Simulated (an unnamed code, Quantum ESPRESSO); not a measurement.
# H on fcc sites of Ni(111): the work function of the upper face at a withheld member of a series

Method. Quantum ESPRESSO 7.5, PBE, GBRV ultrasoft. Slabs of 3 layers, covered on the upper face; adsorbates and the top layer relax in a periodic cell, the rest is held (the clean slab relaxes both outer layers); a run under open boundaries (ESM, bc1) gives both vacuum levels. Cells of one to 6 surface sites carry the coverages, on meshes of like density; cold smearing of 0.02 Ry. The slabs take the lattice constants of the bulk relaxed by the same program. The series steps the coverage.

| coverage | work function of the upper face (eV) |
| --- | --- |
| 0 ML | 5.0016 |
| 0.1667 ML | 5.0467 |
| 0.25 ML | 5.0177 |
| 0.3333 ML | 5.0907 |
| 0.6667 ML | 5.0901 |
| 0.75 ML | 5.0834 |
| 1 ML | 5.0988 |

To predict: What is the work function of the upper face at 0.5 ML?

**Worked estimate.** The rows at 0.3333 ML and 0.6667 ML give a slope of (5.0901 − (5.0907))/(0.6667 − (0.3333)) = −0.0018, so a straight line gives 5.0904 eV. A parabola through these and the row at 0.25 ML gives 5.1490 eV.

**Check.** 5.0629 eV. The line misses by +0.0275 and the parabola by +0.0861 eV. The line does better here.

Caveats: Thin slabs, one site and one ordered pattern a coverage; no reconstruction or subsurface sites; meshes differ a little between cells.

Wall times in the study that this comes from, which may hold more runs than are used here (Quantum ESPRESSO's pw.x, PBE, spin-polarised, 3 to 19 atoms, k-mesh 4×5×1 to 10×10×1, cutoff 40 Ry), all on 16 MPI ranks of Arm Neoverse V2, shared host:

| run | runs | wall time |
| --- | --- | --- |
| relaxation of atoms | 8 | 39 s to 89 min each |
| SCF | 8 | 19 s to 23 min each |
